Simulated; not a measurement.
# InHgH3 (model cell, started as cubic perovskite with Hg in the octahedra), mode at q = (0, -0.5, -0.5) of 705.9i cm⁻¹, pattern of space group no. 127: energy from the parent against largest atomic shift, fitted and tested on a withheld row

System: InHgH3 (model cell, started as cubic perovskite with Hg in the octahedra), mode at q = (0, -0.5, -0.5) of 705.9i cm⁻¹, pattern of space group no. 127, 2 In, 2 Hg and 6 H in the cell. Cell as run: a = 4.116, b = 5.820, c = 5.820 Å, angles 90.0, 90.0, 90.0°, 10 atoms. From the study “InHgH3 (model cell, started as cubic perovskite with Hg in the octahedra): a soft mode frozen in”.

Method: DFT PBE, scalar-relativistic, plane waves, PAW; PAW set soft_1. Settings shared by all rows: cutoff 420 eV, Methfessel-Paxton occupations, smearing width 0.2 eV. Each path keeps the symmetry of its pattern, so a lower phase may lie along a pattern not tried. Spin-orbit coupling is left out, which can matter for the heavy elements here. The starting cell was built on a prototype and not taken from a measurement, so the phase need not exist.

Computed values, one withheld:

```csv
largest atomic shift (Å),energy from the parent (meV/atom)
0,0.00
0.04,-0.47
0.08,-1.86
0.14,-5.39
0.22,-10.35
0.32,?
0.45,34.06
```

Q: Fit the rows given and predict the energy from the parent at largest atomic shift = 0.32 Å.

**Law.** Measured from the parent, where it is zero, the energy is expanded in even powers of the amplitude, as for a mode whose two signs are alike. In symbols, E = c2 u² + c4 u⁴ + c6 u⁶, with energy from the parent in meV/atom.

**Fit.** Least squares on 5 rows gives c2 = -311.652, c4 = 1908.52 and c6 = 2277.07.

```csv
largest atomic shift (Å),computed,fit,computed − fit
0.04,-0.47,-0.494,0.024
0.08,-1.86,-1.916,0.056
0.14,-5.39,-5.358,-0.032
0.22,-10.35,-10.355,0.005
0.45,34.06,34.060,0.000
```

The quadratic term is negative, so the parent is unstable along this mode; the fit's minimum lies at u = 0.269 Å, 11.7 meV/atom down.

**Prediction.** At largest atomic shift = 0.32 Å the law predicts -9.456 meV/atom. The computed value is -9.22 meV/atom, 0.236 above the prediction (2.5 % of it). The row lies between fitted rows, so this is an interpolation. The miss is 7.7 times the rms residual of the fit, 0.031.

Wall times in the study that this comes from, which may hold more runs than are used here (PBE, InHgH3, cutoff 420 eV), all on 4 threads of Arm Neoverse V2, shared host:

| run | atoms | k-mesh | q-mesh | runs | wall time |
| --- | --- | --- | --- | --- | --- |
| SCF | 5 | 4×4×4 | – | 1 | 0.47 s |
| cell relaxation | 5 | 8×8×8 | – | 1 | 5.6 s |
| cell relaxation | 5 | 10×10×10 | – | 1 | 4.4 s |
| cell relaxation | 5 | 12×12×12 | – | 1 | 6.7 s |
| DFPT phonons | 5 | 12×12×12 | – | 1 | 52 s |
| DFPT phonons | 5 | 12×12×12 | 4×4×4 | 1 | 23 min |
| SCF | 10 | 10×10×10 | – | 22 | 3.2 to 12 s each |
| cell relaxation | 10 | 10×10×10 | – | 5 | 19 s to 6.5 min each |
| cell relaxation | 10 | 8×8×8 | – | 1 | 23 s |
| DFPT phonons | 10 | 8×8×8 | – | 1 | 7.5 min |
| DFPT phonons | 10 | 10×10×10 | – | 2 | 14 to 16 min each |
| SCF | 10 | 10×6×6 | – | 7 | 4.9 to 6.9 s each |

[Logs are printed without paths, hosts, clocks, repeated set-up lines and the standing remarks that a program may print on its own settings, such as how far it seeks lower states.]

[Hosts, paths, dates, database ids (printed as entryN), source tags and the programs' standing remarks are cut or masked in the printed files.]
